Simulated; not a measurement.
Entries from a set of simulations; values are calculated unless marked as measured.

```cif
data_cepd15
_symmetry_space_group_name_H-M 'P 1'
_symmetry_Int_Tables_number 1
_cell_length_a 5.5013
_cell_length_b 4.7643
_cell_length_c 25.0777
_cell_angle_alpha 90.000
_cell_angle_beta 90.000
_cell_angle_gamma 90.000
_cell_volume 657.28
loop_
_atom_site_label
_atom_site_type_symbol
_atom_site_fract_x
_atom_site_fract_y
_atom_site_fract_z
_atom_site_occupancy
Pd1 Pd 0.00000 0.00000 0.33895 1
Pd2 Pd 0.25000 0.50000 0.33895 1
Pd3 Pd 0.50000 0.00000 0.33895 1
Pd4 Pd 0.75000 0.50000 0.33895 1
Pd5 Pd 0.00000 0.66667 0.42850 1
Pd6 Pd 0.25000 0.16667 0.42850 1
Pd7 Pd 0.50000 0.66667 0.42850 1
Pd8 Pd 0.75000 0.16667 0.42850 1
Pd9 Pd 0.99778 0.33573 0.51935 1
Pd10 Pd 0.25000 0.83300 0.51854 1
Pd11 Pd 0.50222 0.33573 0.51935 1
Pd12 Pd 0.75000 0.83262 0.52000 1
Pd13 Pd 0.00137 0.00118 0.60960 1
Pd14 Pd 0.25000 0.50428 0.60974 1
Pd15 Pd 0.49863 0.00118 0.60960 1
Ce16 Ce 0.75000 0.49654 0.62237 1
_calc_subject 'Simulated STM of Pd(111)-c(4x2)-Ce surface alloy'
_calc_method 'plane-wave DFT, PBE-D3(BJ), built-in PAW; Tersoff-Hamann images (and 1 further level or step)'
_calc_program 'unnamed code'
_calc_settings_of_one_run 'cutoff 420 eV, 12×12×1 k-mesh, Fermi-Dirac occupations, smearing width 0.05 eV, surface Pd(111)-c(4x2)-Ce surface alloy, biases (-0.2, -0.7, -1.5, 0.2, 0.7, 1.5) V, heights (3, 5) Å, PAW set soft 2'
_calc_cost '4 runs, 13 min in all on 4 threads of INTEL XEON PLATINUM 8581C at 2.10GHz (Emerald Rapids), shared host (the runs of this entry)'
_calc_notes 'This run has no spin polarisation, although Ce can carry a moment. The program’s warnings: xc potential rough in thin density. The in-plane cell was held at the value typed in, not relaxed. The main runs have no spin polarisation; a magnetic state could lie lower and would change these results. Spin-orbit coupling is left out, which matters for the bands of elements this heavy.'
_calc_work_function '3.64 eV'
_calc_filled_states_sample_bias_minus_0p2_v_setpoint_the_mean_density_at_3_a 'corrugation 0.92 Å, highest over Pd'
_calc_filled_states_sample_bias_minus_0p2_v_setpoint_the_mean_density_at_5_a 'corrugation 0.25 Å, highest over Pd'
_calc_filled_states_sample_bias_minus_0p7_v_setpoint_the_mean_density_at_3_a 'corrugation 0.48 Å, highest over Pd'
_calc_filled_states_sample_bias_minus_0p7_v_setpoint_the_mean_density_at_5_a 'corrugation 0.17 Å, highest 0.8 Å off the nearest upper atom (Pd)'
_calc_filled_states_sample_bias_minus_1p5_v_setpoint_the_mean_density_at_3_a 'corrugation 0.43 Å, highest over Pd'
_calc_filled_states_sample_bias_minus_1p5_v_setpoint_the_mean_density_at_5_a 'corrugation 0.15 Å, highest over Pd'
_calc_empty_states_sample_bias_plus_0p2_v_setpoint_the_mean_density_at_3_a 'corrugation 0.83 Å, highest over Pd'
_calc_empty_states_sample_bias_plus_0p2_v_setpoint_the_mean_density_at_5_a 'corrugation 0.47 Å, highest 1.4 Å off the nearest upper atom (Pd)'
_calc_empty_states_sample_bias_plus_0p7_v_setpoint_the_mean_density_at_3_a 'corrugation 0.21 Å, highest over Ce'
_calc_empty_states_sample_bias_plus_0p7_v_setpoint_the_mean_density_at_5_a 'corrugation 0.020 Å, highest 1.4 Å off the nearest upper atom (Pd)'
_calc_empty_states_sample_bias_plus_1p5_v_setpoint_the_mean_density_at_3_a 'corrugation 0.24 Å, highest 1.4 Å off the nearest upper atom (Pd)'
_calc_empty_states_sample_bias_plus_1p5_v_setpoint_the_mean_density_at_5_a 'corrugation 0.064 Å, highest 1.4 Å off the nearest upper atom (Pd)'
```

[Logs are printed without paths, hosts, clocks, repeated set-up lines and the standing remarks that a program may print on its own settings, such as how far it seeks lower states.]

[Hosts, paths, dates, database ids (printed as entryN), source tags and the programs' standing remarks are cut or masked in the printed files.]
